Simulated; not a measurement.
# Cr2C(OH)2 MXene bilayer (AA) in a perpendicular field

What dipole does a perpendicular field induce in the Cr2C(OH)2 MXene bilayer (AA), and does the gap follow? A positive field points along +c.

Method: plane-wave DFT, PBE-D3(BJ), built-in PAW.

This is a report of a sequence of runs, with most program output left out.

In doubt: warnings of the run leave room for a lower electronic state (step 2), so energies may not be the lowest and differences between runs may mislead.

## 1. The structure

The cell holds 14 atoms: 4 H, 4 O, 4 Cr and 2 C. Its edges and angles: a = 2.836 Å, b = 2.836 Å, c = 60.238 Å, α = 90.0°, β = 90.0°, γ = 120.0°. Regions: layer 1: Cr2C(OH)2 MXene, 7 atoms (2 H, 2 O, 2 Cr and 1 C); layer 2: Cr2C(OH)2 MXene, 7 atoms (2 H, 2 O, 2 Cr and 1 C). Vacuum lies along c.

## 2. Relaxing the slab

The starting cell is a guess, so the in-plane lattice and the atoms are relaxed first, with the slab cut off from its images along the normal.

Input file input.yaml:

```yaml
crystal:
  lattice:
    - [2.835976, 0.0, 0.0]
    - [-1.417988, 2.4560272605, 0.0]
    - [0.0, 0.0, 60.2375776975]
  atoms:
    - { symbol: H, position: [0.3333333333, 0.6666666667, 0.3785012756] }
    - { symbol: O, position: [0.3333333333, 0.6666666667, 0.3947701901] }
    - { symbol: Cr, position: [0.6666666667, 0.3333333333, 0.4111286476], spin: 2.0 }
    - { symbol: C, position: [0.0, 0.0, 0.4297051013] }
    - { symbol: Cr, position: [0.3333333333, 0.6666666667, 0.4482815549], spin: 2.0 }
    - { symbol: O, position: [0.6666666667, 0.3333333333, 0.4646400124] }
    - { symbol: H, position: [0.6666666667, 0.3333333333, 0.4809089269] }
    - { symbol: H, position: [0.3333333333, 0.6666666667, 0.5190910731] }
    - { symbol: O, position: [0.3333333333, 0.6666666667, 0.5353599876] }
    - { symbol: Cr, position: [0.6666666667, 0.3333333333, 0.5517184451], spin: 2.0 }
    - { symbol: C, position: [0.0, 0.0, 0.5702948987] }
    - { symbol: Cr, position: [0.3333333333, 0.6666666667, 0.5888713524], spin: 2.0 }
    - { symbol: O, position: [0.6666666667, 0.3333333333, 0.6052298099] }
    - { symbol: H, position: [0.6666666667, 0.3333333333, 0.6214987244] }
  periodic: [true, true, false]
magnetization:
  spin_polarized: true
kpoints:
  mp_grid: { grid: [12, 12, 1] }
hamiltonian:
  xc: pbe
  dispersion: d3bj
scf:
  occupations: { method: fermi_dirac, width: 0.05 }
  convergence: { dr2_threshold: 1.0e-09 }
relax:
  f_tol: 0.004
  max_steps: 90
  cell: {}
output:
  write_potential: true
  write_density: true
  volumetric_format: npy
```

Run with:

```sh
dft run input.yaml --threads 4 --pin off --max-ram 12288MiB --backend cpu --events-out ev --progress --plain --runs-dir out
```

It took 13 min on 4 threads of Arm Neoverse V1, shared host; peak memory 1.7 GiB; 51 min of CPU time.

Step by step:

```
step  energy less that of the first step (eV)  largest force component (eV/Å)  volume (Å³)
   1                                   0.0000                          3.7090       419.57
   2                                  -1.6907                          2.2867       435.96
   3                                  -2.4283                          0.9912       455.51
   4                                  -2.4298                          2.2790       465.03
   5                                  -2.5465                          0.2765       466.96
   6                                  -2.5631                          0.2074       467.01
   7                                  -2.5835                          0.2184       467.41
   8                                  -2.6129                          0.2235       467.80
   9                                  -2.6494                          0.2662       468.34
  10                                  -2.6710                          0.3096       469.37
  11                                  -2.6718                          0.2850       470.20
  12                                  -2.6903                          0.0487       469.96
  13                                  -2.6930                          0.0176       469.72
  14                                  -2.6930                          0.0101       469.82
  15                                  -2.6931                          0.0010       469.80
 16*                                  -2.8151                          0.0078       469.80
  17                                  -2.8154                          0.0465       476.12
  18                                  -2.8167                          0.0055       475.35
  19                                  -2.8168                          0.0018       475.34
 20*                                  -2.8235                          0.0017       475.34
```

Relaxation steps marked * repeat the geometry before them on a plane-wave basis chosen anew for their cell, so energy and pressure can jump there.

The run keeps the 12 symmetry operations that it works with, so distortions that break them were not tested.

| cell as run | before | after | change |
| --- | --- | --- | --- |
| a (Å) | 2.836 | 3.019 | +6.4 % |
| b (Å) | 2.836 | 3.019 | +6.4 % |

The atoms that moved most (Å, along periodic axes as changes of fractional coordinates times the final cell, across vacuum about the mean position):

| atom | dx | dy | dz | length |
| --- | --- | --- | --- | --- |
| Cr12 | 0.000 | 0.000 | -0.853 | 0.853 |
| Cr3 | 0.000 | 0.000 | 0.853 | 0.853 |
| O6 | 0.000 | 0.000 | 0.826 | 0.826 |
| O9 | 0.000 | 0.000 | -0.826 | 0.826 |
| H8 | 0.000 | 0.000 | -0.819 | 0.819 |
| H7 | 0.000 | 0.000 | 0.819 | 0.819 |
| C4 | 0.000 | 0.000 | 0.709 | 0.709 |
| C11 | 0.000 | 0.000 | -0.709 | 0.709 |

The relaxed structure:

```cif
data_structure
_symmetry_space_group_name_H-M 'P 1'
_symmetry_Int_Tables_number 1
_cell_length_a 3.0186
_cell_length_b 3.0186
_cell_length_c 60.2376
_cell_angle_alpha 90.000
_cell_angle_beta 90.000
_cell_angle_gamma 120.000
_cell_volume 475.34
loop_
_atom_site_label
_atom_site_type_symbol
_atom_site_fract_x
_atom_site_fract_y
_atom_site_fract_z
_atom_site_occupancy
H1 H 0.33333 0.66667 0.38860 1
O2 O 0.33333 0.66667 0.40472 1
Cr3 Cr 0.66667 0.33333 0.42529 1
C4 C 0.00000 0.00000 0.44148 1
Cr5 Cr 0.33333 0.66667 0.45751 1
O6 O 0.66667 0.33333 0.47835 1
H7 H 0.66667 0.33333 0.49451 1
H8 H 0.33333 0.66667 0.50549 1
O9 O 0.33333 0.66667 0.52165 1
Cr10 Cr 0.66667 0.33333 0.54249 1
C11 C 0.00000 0.00000 0.55852 1
Cr12 Cr 0.33333 0.66667 0.57471 1
O13 O 0.66667 0.33333 0.59528 1
H14 H 0.66667 0.33333 0.61140 1
```

This step gave:

```
energy at zero smearing : -16347.8690 eV
total moment            : 6.427 μB
```

Site moment by atom:

| atom | site moment (μB) |
| --- | --- |
| H1 | 0.00 |
| O2 | 0.01 |
| Cr3 | 1.41 |
| C4 | -0.13 |
| Cr5 | 1.39 |
| O6 | 0.01 |
| H7 | 0.00 |
| H8 | 0.00 |
| O9 | 0.01 |
| Cr10 | 1.39 |
| C11 | -0.13 |
| Cr12 | 1.41 |
| O13 | 0.01 |
| H14 | 0.00 |

The lattice constant a goes from 2.836 to 3.019 Å.

## 3. Atoms held, field 0

A sawtooth potential applies the field, turning back in the middle of the vacuum. With the dipole correction the typed value is the field outside the slab. The induced dipole is small, so the SCF threshold is tight.

The cell differs from the one that the last finished run ended in (c 60.238 → 31.421 Å).

Input file input.yaml:

```yaml
crystal:
  lattice:
    - [3.01858656, 0.0, 0.0]
    - [-1.50929328, 2.6141726445, 0.0]
    - [0.0, 0.0, 31.4205881047]
  atoms:
    - { symbol: H, position: [0.3333333333, 0.6666666667, 0.2864363955] }
    - { symbol: O, position: [0.3333333333, 0.6666666667, 0.3173410173], spin: 0.01 }
    - { symbol: Cr, position: [0.6666666667, 0.3333333333, 0.3567770033], spin: 1.41 }
    - { symbol: C, position: [0.0, 0.0, 0.3878082409], spin: -0.13 }
    - { symbol: Cr, position: [0.3333333333, 0.6666666667, 0.4185324685], spin: 1.39 }
    - { symbol: O, position: [0.6666666667, 0.3333333333, 0.4584897568], spin: 0.01 }
    - { symbol: H, position: [0.6666666667, 0.3333333333, 0.4894742827] }
    - { symbol: H, position: [0.3333333333, 0.6666666667, 0.5105257173] }
    - { symbol: O, position: [0.3333333333, 0.6666666667, 0.5415102432], spin: 0.01 }
    - { symbol: Cr, position: [0.6666666667, 0.3333333333, 0.5814675315], spin: 1.39 }
    - { symbol: C, position: [0.0, 0.0, 0.6121917591], spin: -0.13 }
    - { symbol: Cr, position: [0.3333333333, 0.6666666667, 0.6432229967], spin: 1.41 }
    - { symbol: O, position: [0.6666666667, 0.3333333333, 0.6826589827], spin: 0.01 }
    - { symbol: H, position: [0.6666666667, 0.3333333333, 0.7135636045] }
magnetization:
  spin_polarized: true
kpoints:
  mp_grid: { grid: [18, 18, 1] }
  band_path:
    path: [[0, 0, 0], [0.5, 0, 0], [0.33333333, 0.33333333, 0], [0, 0, 0]]
    npoints: 16
hamiltonian:
  xc: pbe
  dispersion: d3bj
scf:
  occupations: { method: fermi_dirac, width: 0.02585 }
  convergence: { dr2_threshold: 1.0e-10 }
efield:
  axis: 3
  dipole_correction: true
  ramp_position: 0.97
  ramp_width: 0.06
  amplitude: 0
output:
  dos: { projected: true, e_range: [-6, 5] }
  bader: true
  write_potential: true
  write_density: true
  volumetric_format: npy
  elf: true
```

It took 2.5 min on 4 threads; peak memory 1.5 GiB; 9.8 min of CPU time.

Numbers from this step:

```yaml
dipole_along_the_normal: 2.00e-6 e·Å
gap_along_the_path: 0.3326 eV
ionisation_energy_upper_face: 1.575 eV
electron_affinity_upper_face: 1.243 eV
gap_the_smaller_of_path_and_mesh: 0.3326 eV
```

Running mean over a fixed 2.8 Å (it still follows the layers) of the planar mean; the ramp of the sawtooth is left out. Table of electron's electrostatic potential energy less the Fermi level by z:

z (Å), electron's electrostatic potential energy less the Fermi level (eV) and a bar from the least value:
```
        4        1.4 ##############################
        5        1.4 ##############################
        6        1.3 ##############################
        7        1.3 ##############################
        8        0.6 ############################
        9       -1.5 #######################
       10       -5.4 ##############
       11       -9.4 #####
       12      -11.7 
       13      -10.3 ###
       14       -7.0 ###########
       15       -3.4 ###################
       16       -2.7 #####################
       17       -5.5 ##############
       18       -9.2 ######
       19      -11.6 
       20      -10.5 ###
       21       -7.1 ###########
       22       -2.8 ####################
       23        0.0 ###########################
       24        1.1 #############################
       25        1.3 ##############################
       26        1.4 ##############################
       27        1.4 ##############################
       28        1.4 ##############################
```

The density of states has structure finer than the step of the table below, so its rows give means over 0.2 eV, whole bins alone (the curve runs from -6 to 2.11 eV). Peaks (eV: height): total -4.92: 20.9, -4.73: 14.9, -4.54: 15.4, -3.44: 14.6, -0.38: 20.0, -0.27: 27.9, 1.39: 22.6; up -4.92: 12.3, -4.73: 10.6, -4.54: 9.21, -4.43: 9.94, -0.38: 12.9, -0.27: 13.7, 1.39: 11.6; down -4.90: 11.0, -4.68: 8.06, -4.59: 8.75, -3.44: 8.31, -0.24: 14.7, 1.39: 11.1, 2.05: 7.38.

Table of density of states by energy, zero at the Fermi level of the run, which the smearing sets inside the gap; means over each step; values in states/eV a cell:

| energy (eV) | total | up | down |
| --- | --- | --- | --- |
| -5.8 | 4.26 | 2.15 | 2.11 |
| -5.6 | 4.55 | 2.28 | 2.27 |
| -5.4 | 5.44 | 2.73 | 2.71 |
| -5.2 | 9.65 | 5.00 | 4.65 |
| -5.0 | 15.6 | 7.58 | 8.04 |
| -4.8 | 11.0 | 5.83 | 5.15 |
| -4.6 | 12.9 | 5.76 | 7.12 |
| -4.4 | 10.5 | 5.47 | 5.06 |
| -4.2 | 5.83 | 2.82 | 3.00 |
| -4.0 | 5.18 | 2.66 | 2.51 |
| -3.8 | 5.73 | 2.70 | 3.03 |
| -3.6 | 8.75 | 4.39 | 4.36 |
| -3.4 | 12.3 | 6.18 | 6.16 |
| -3.2 | 2.76 | 1.31 | 1.46 |
| -3.0 | 1.07 | 0.532 | 0.536 |
| -2.8 | 0.837 | 0.417 | 0.419 |
| -2.6 | 0.184 | 0.104 | 0.0804 |
| -2.4 | 0.256 | 0.216 | 0.0402 |
| -2.2 | 2.00 | 0.976 | 1.03 |
| -2.0 | 2.58 | 1.28 | 1.30 |
| -1.8 | 3.23 | 1.60 | 1.62 |
| -1.6 | 5.35 | 2.65 | 2.69 |
| -1.4 | 6.15 | 3.06 | 3.08 |
| -1.2 | 2.94 | 1.43 | 1.51 |
| -1.0 | 3.50 | 1.76 | 1.74 |
| -0.8 | 4.90 | 2.43 | 2.47 |
| -0.6 | 6.92 | 3.44 | 3.49 |
| -0.4 | 12.8 | 6.74 | 6.06 |
| -0.2 | 9.28 | 4.28 | 5.00 |
| 0.0 | 0 | 0 | 0 |
| 0.2 | 0.724 | 0.428 | 0.296 |
| 0.4 | 1.28 | 0.516 | 0.766 |
| 0.6 | 1.32 | 0.632 | 0.691 |
| 0.8 | 2.47 | 1.31 | 1.15 |
| 1.0 | 8.40 | 4.30 | 4.10 |
| 1.2 | 11.6 | 5.59 | 6.01 |
| 1.4 | 17.5 | 8.89 | 8.64 |
| 1.6 | 11.9 | 5.63 | 6.24 |
| 1.8 | 8.75 | 4.60 | 4.15 |
| 2.0 | 11.0 | 5.50 | 5.50 |

Projected DOS per atom over height of the atomic layer and energy from the Fermi level. Layers: H O Cr C Cr O H H O Cr C Cr O H from below.

Values in states/eV, 22 rows by 14 columns, each cell a mean:
```
0.12 0.20 1.85 0.15 1.85 0.17 0.02 0.02 0.17 1.85 0.15 1.85 0.20 0.12
0.12 0.24 2.75 0.17 2.78 0.21 0.02 0.02 0.21 2.78 0.17 2.75 0.24 0.12
0.12 0.31 2.45 0.19 2.47 0.28 0.04 0.04 0.28 2.47 0.19 2.45 0.31 0.12
0.12 0.11 0.61 0.04 0.57 0.07 0.02 0.02 0.07 0.57 0.04 0.61 0.11 0.12
0.15 0.06 0.11 0.01 0.08 0.01 0.00 0.00 0.01 0.08 0.01 0.11 0.06 0.15
0.04 0.01 0.01 0.00 0.01 0.00 0.00 0.00 0.00 0.01 0.00 0.01 0.01 0.04
0.04 0.16 2.49 0.29 2.48 0.16 0.01 0.01 0.16 2.48 0.29 2.49 0.16 0.04
0.01 0.13 1.41 0.12 1.42 0.13 0.01 0.01 0.13 1.42 0.12 1.41 0.13 0.01
0.00 0.08 0.74 0.07 0.74 0.08 0.00 0.00 0.08 0.74 0.07 0.74 0.08 0.00
0.01 0.12 1.15 0.20 1.16 0.12 0.01 0.01 0.12 1.16 0.20 1.15 0.12 0.01
0.01 0.07 0.70 0.16 0.69 0.08 0.01 0.01 0.08 0.69 0.16 0.70 0.07 0.01
0.01 0.04 0.43 0.12 0.42 0.04 0.00 0.00 0.04 0.42 0.12 0.43 0.04 0.01
0.00 0.01 0.02 0.02 0.02 0.01 0.00 0.00 0.01 0.02 0.02 0.02 0.01 0.00
0.00 0.11 0.06 0.10 0.07 0.11 0.00 0.00 0.11 0.07 0.10 0.06 0.11 0.00
0.00 0.29 0.58 1.04 0.58 0.31 0.00 0.00 0.31 0.58 1.04 0.58 0.29 0.00
0.01 0.52 0.96 1.49 0.97 0.53 0.01 0.01 0.53 0.97 1.49 0.96 0.52 0.01
0.01 0.34 0.50 0.71 0.52 0.35 0.01 0.01 0.35 0.52 0.71 0.50 0.34 0.01
0.01 1.17 0.57 0.91 0.59 1.33 0.01 0.01 1.33 0.59 0.91 0.57 1.17 0.01
0.02 1.67 0.71 1.37 0.73 1.49 0.02 0.02 1.49 0.73 1.37 0.71 1.67 0.02
0.01 1.74 0.85 1.08 0.83 1.76 0.01 0.01 1.76 0.83 1.08 0.85 1.74 0.01
0.01 0.87 0.28 0.35 0.28 0.89 0.01 0.01 0.89 0.28 0.35 0.28 0.87 0.01
0.00 0.81 0.22 0.20 0.23 0.87 0.00 0.00 0.87 0.23 0.20 0.22 0.81 0.00
```
Columns: height of the atomic layer (Å) from 9 to 22.4 (not evenly spaced); rows upwards: energy from the Fermi level (eV) from -5.96 to 2.05.

Projected DOS per atom, spin up over height of the atomic layer and energy from the Fermi level. Layers: H O Cr C Cr O H H O Cr C Cr O H from below.

Ten even steps from '0' (0.00 states/eV) to '9' (2.28 states/eV), each cell a mean:
```
00106000060100
00309000090300
00406000060400
00101000010100
00000000000000
00000000000000
00900000000900
00500000000500
00200000000200
00401000010400
00200000000200
00100000000100
00000000000000
00000000000000
00120000002100
01231100113210
00110000001100
01121300312110
02131400413120
04221200212240
02000100100020
01000200200010
```
Columns: height of the atomic layer (Å) from 9 to 22.4 (not evenly spaced); rows upwards: energy from the Fermi level (eV) from -5.96 to 2.05.

Projected DOS per atom, spin down over height of the atomic layer and energy from the Fermi level. Layers: H O Cr C Cr O H H O Cr C Cr O H from below.

Ten even steps from '_' (0.00 states/eV) to '@' (2.26 states/eV), each cell a mean:
```
____**__..________..__**____
____%%__--________--__%%____
____**__==________==__**____
____..__..________..__..____
____________________________
____________________________
________@@________@@________
________++________++________
________::________::________
____..__==________==__..____
____..__::________::__..____
________..________..________
____________________________
____________________________
______::..________..::______
__....--::..____..::--....__
______....________....______
__--......::____::......--__
__==..::..::____::..::..==__
__::..::::==____==::::..::__
__..______::____::______..__
__..______..____..______..__
```
Columns: height of the atomic layer (Å) from 9 to 22.4 (not evenly spaced); rows upwards: energy from the Fermi level (eV) from -5.96 to 2.05.

Deep bands are left out, so band numbers here count from the lowest band kept and differ from the log's. Electronic bands along the path, in eV, zero at the Fermi level of the run, which the smearing sets inside the gap; # counts the bands kept:

```
  point  up #20  up #21  up #22  up #23  down #20  down #21  down #22  down #23
      Γ   -0.46   -0.45    0.12    0.13     -0.50     -0.48      0.21      0.22
halfway   -0.43   -0.42    0.83    0.92     -0.46     -0.31      0.81      0.91
      M   -0.21   -0.21    1.37    1.39     -0.21     -0.21      1.22      1.37
halfway   -0.38   -0.38    1.32    1.38     -0.39     -0.37      1.34      1.37
      K   -0.59   -0.56    1.53    1.53     -0.61     -0.53      1.58      1.58
halfway   -0.28   -0.27    0.83    0.93     -0.29     -0.24      0.83      0.93
      Γ   -0.46   -0.45    0.12    0.13     -0.50     -0.48      0.21      0.22
```

Site moment by atom:

| atom | site moment (μB) |
| --- | --- |
| H1 | 0.00 |
| O2 | 0.02 |
| Cr3 | 1.88 |
| C4 | 0.00 |
| Cr5 | -1.88 |
| O6 | -0.02 |
| H7 | 0.00 |
| H8 | 0.00 |
| O9 | -0.02 |
| Cr10 | -1.88 |
| C11 | 0.00 |
| Cr12 | 1.88 |
| O13 | 0.02 |
| H14 | 0.00 |

Spin density in the ca plane at fractional y = 0.333, with atoms of Cr and O and H within 0.2 Å of it.

Ten even steps from '0' (-3.1 e/Å³) to '9' (2.7 e/Å³), each cell a mean:
```
55555555555555555555555555555555555555555544
55555555555555555555556776555555555555555432
55555555555555555555556997555555555555555420
55555555555555555555555776555555555555555442
55555555555555555555555555555555555555555554
55555555555555555555555555555555555555555555
55555555555555555555555555555455555555555555
55555555555555555555555555555555555555555555
```
Columns run along c (16.0 Å, from fractional 0.08 to 0.59 of the cell), rows up along a (3.0 Å). Atoms in or near the plane, at fractional coordinates: Cr at (0.36, 0.67), O at (0.46, 0.67), H at (0.49, 0.67), Cr at (0.58, 0.67).

Electrostatic potential energy in the ca plane at fractional y = 0.333, with atoms of Cr and O and H within 0.2 Å of it. With pseudopotentials it is smooth inside the atoms' cores, unlike the true potential.

Ten even steps from '0' (-37 eV) to '9' (7 eV), each cell a mean:
```
43478988987899999986335899898779999999999999
00048999720255899972001699994014479999999999
00027999600001799961000599992000048999999999
10048999831366899972002699995115679999999999
54578988988999999997446898889889999999999999
98888767899999999999888887678999999999999999
99988756799999999999999876568999999999999999
88888877899999999999888887779999999999999999
```
Columns run along c (16.0 Å, from fractional 0.34 to 0.85 of the cell; values clipped at the 3rd and 97th percentile), rows up along a (3.0 Å). Atoms in or near the plane, at fractional coordinates: Cr at (0.36, 0.67), O at (0.46, 0.67), H at (0.49, 0.67), Cr at (0.58, 0.67), O at (0.68, 0.67), H at (0.71, 0.67).

Valence density in the ca plane at fractional y = 0.333, with atoms of Cr and O and H within 0.2 Å of it. It is the smooth field of the valence electrons, not physical close to the nuclei.

Ten steps, logarithmic in the rise over the least value, from '0' (0 e/Å³) to '9' (20 e/Å³), each cell a mean:
```
00000000112454222112332110011135432211234321
00000000014787421114665320001368752111366542
00000000015898521125776531001489962111477654
00000000014786321114665320001368742111356532
00000000112343222112332100011134322221233210
00000001221122233321110000122211222232111100
00000011222112333321100000122211223333110000
00000001221122222221111000112112222222111100
```
Columns run along c (16.0 Å, from fractional 0.22 to 0.73 of the cell), rows up along a (3.0 Å). Atoms in or near the plane, at fractional coordinates: Cr at (0.36, 0.67), O at (0.46, 0.67), H at (0.49, 0.67), Cr at (0.58, 0.67), O at (0.68, 0.67), H at (0.71, 0.67).

The gap is 0.33 eV, with the valence edge 1.58 eV and the conduction edge 1.24 eV under the upper vacuum level.

## 4. Single point, field 0.03 V/Å

Edit input.yaml of step 3 so:

```diff
@@ -38,6 +38,4 @@
   ramp_width: 0.06
-  amplitude: 0
+  amplitude: 0.03
 output:
-  dos: { projected: true, e_range: [-6, 5] }
-  bader: true
   write_potential: true
@@ -45,2 +43 @@
   volumetric_format: npy
-  elf: true
```

Run time: 1.9 min. Hardware: 4 threads; peak memory 1.5 GiB.

The dipole is 0.0191 e·Å, and the gap 0.266 eV.

## 5. Atoms held, field -0.03 V/Å

Edit input.yaml of step 4 so:

```diff
@@ -38,3 +38,3 @@
   ramp_width: 0.06
-  amplitude: 0.03
+  amplitude: -0.03
 output:
```

Run time: 1.9 min. Hardware: 4 threads; peak memory 1.5 GiB; 7.5 min of CPU time.

The dipole is -0.0191 e·Å, and the gap 0.266 eV.

## 6. Single point, field 0.15 V/Å

Edit input.yaml of step 5 so:

```diff
@@ -36,5 +36,5 @@
   dipole_correction: true
-  ramp_position: 0.97
-  ramp_width: 0.06
-  amplitude: -0.03
+  ramp_position: 0.9367
+  ramp_width: 0.1267
+  amplitude: 0.15
 output:
```

Run time: 2 min. Hardware: 4 threads; peak memory 1.5 GiB; 7.7 min of CPU time.

The dipole is 0.105 e·Å, and the gap on the mesh 0.100 eV.

(Part 1 of 2 ends here.)

[Logs are printed without paths, hosts, clocks, repeated set-up lines and the standing remarks that a program may print on its own settings, such as how far it seeks lower states.]

[Hosts, paths, dates, database ids (printed as entryN), source tags and the programs' standing remarks are cut or masked in the printed files.]

[Maps of the electrostatic potential energy from the program leave out the sawtooth potential of an applied field or a dipole correction, so their vacuum need not be flat; planar profiles and work functions include it.]

[The density of states shown here was stored with 400 of the rows of the run's finer table, so its peaks can read low, often by over a quarter, or be missed, and its means over a window can be off by a tenth or more.]
